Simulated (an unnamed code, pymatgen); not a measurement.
## What does BiPd2 look like in a diffractometer?

```cif
data_sample
_cell_length_a 3.61082
_cell_length_b 3.61223
_cell_length_c 8.77128
_cell_angle_alpha 90.0000
_cell_angle_beta 90.0000
_cell_angle_gamma 90.0000
_space_group_name_H-M_alt 'Immm'
_space_group_IT_number 71
loop_
_space_group_symop_operation_xyz
  'x,y,z'
  '-x,-y,-z'
  '-x,-y,z'
  'x,y,-z'
  'x,-y,-z'
  '-x,y,z'
  '-x,y,-z'
  'x,-y,z'
  'x+1/2,y+1/2,z+1/2'
  '-x+1/2,-y+1/2,-z+1/2'
  '-x+1/2,-y+1/2,z+1/2'
  'x+1/2,y+1/2,-z+1/2'
  'x+1/2,-y+1/2,-z+1/2'
  '-x+1/2,y+1/2,z+1/2'
  '-x+1/2,y+1/2,-z+1/2'
  'x+1/2,-y+1/2,z+1/2'
loop_
_atom_site_label
_atom_site_type_symbol
_atom_site_fract_x
_atom_site_fract_y
_atom_site_fract_z
_atom_site_occupancy
  Bi1 Bi 0.000000 0.000000 0.000000 1
  Pd1 Pd 0.500000 0.500000 0.83043 1
```

The structure is made up (other elements in a known structure type) and was relaxed with DFT (PBE) in that symmetry; it need not be stable.

Predict the lines for neutrons of λ = 1.494 Å, 5° to 65° (lines of intensity 1 or more), with no thermal factor.

```
2θ (°)   d (Å)      I  hkl
19.614  4.3856    1.8  002
25.847  3.3401    3.2  011
25.855  3.3390    3.2  101
34.017  2.5537  100.0  110
38.379  2.2726   80.0  013
38.386  2.2723   80.0  103
39.570  2.2069    1.9  112
39.834  2.1928    1.0  004
48.862  1.8061   26.3  020
48.882  1.8054   26.2  200
53.361  1.6637    2.5  114
56.098  1.5886    1.6  121
56.112  1.5882    1.6  211
61.459  1.4619   18.1  006
63.786  1.4139   68.9  123
63.799  1.4136   68.9  213
```

The strongest lines are 110 at 34.02°, 013 at 38.38° and 103 at 38.39°. These are simulated lines (pymatgen; kinematic powder neutron diffraction, constant wavelength, bound coherent scattering lengths of natural elements, Lorentz factor 1/(sin² θ cos θ), nuclear scattering alone).

Intensity goes as |F|² × multiplicity × Lorentz factor, with F = Σ b exp(−B s²) × Σ exp 2πi(hx + ky + lz) over the elements, s = sin θ/λ (b in fm):

| hkl | s (Å⁻¹) | Bi: b·T × phase sum | Pd: b·T × phase sum | abs F | m | L | I |
| --- | --- | --- | --- | --- | --- | --- | --- |
| 110 | 0.196 | 8.53 × (2.00) | 5.91 × (4.00) | 40.7 | 4 | 12.2 | 100.0 |
| 114 | 0.301 | 8.53 × (2.00) | 5.91 × (-1.74) | 6.8 | 8 | 5.6 | 2.5 |
| 103 | 0.220 | 8.53 × (2.00) | 5.91 × (3.99) | 40.7 | 4 | 9.8 | 80.0 |

For 110, |F| is 100 % of what all atoms in phase would give; for 114 it is 17 %.

Measured cost of the runs behind these results (BiPd2), all on 4 threads of Intel Xeon Platinum 8581C at 2.10GHz (Emerald Rapids), shared host:

| program | run | level | atoms | k-mesh | cutoff | wall time |
| --- | --- | --- | --- | --- | --- | --- |
| pymatgen | neutron powder pattern | – | – | – | – | 1.2 s |
| unnamed code | cell relaxation | PBE | 3 | 10×10×10 | 420 eV | 27 s |

[Logs are printed without paths, hosts, clocks, repeated set-up lines and the standing remarks that a program may print on its own settings, such as how far it seeks lower states.]

[A formula made up here can match a known compound.]
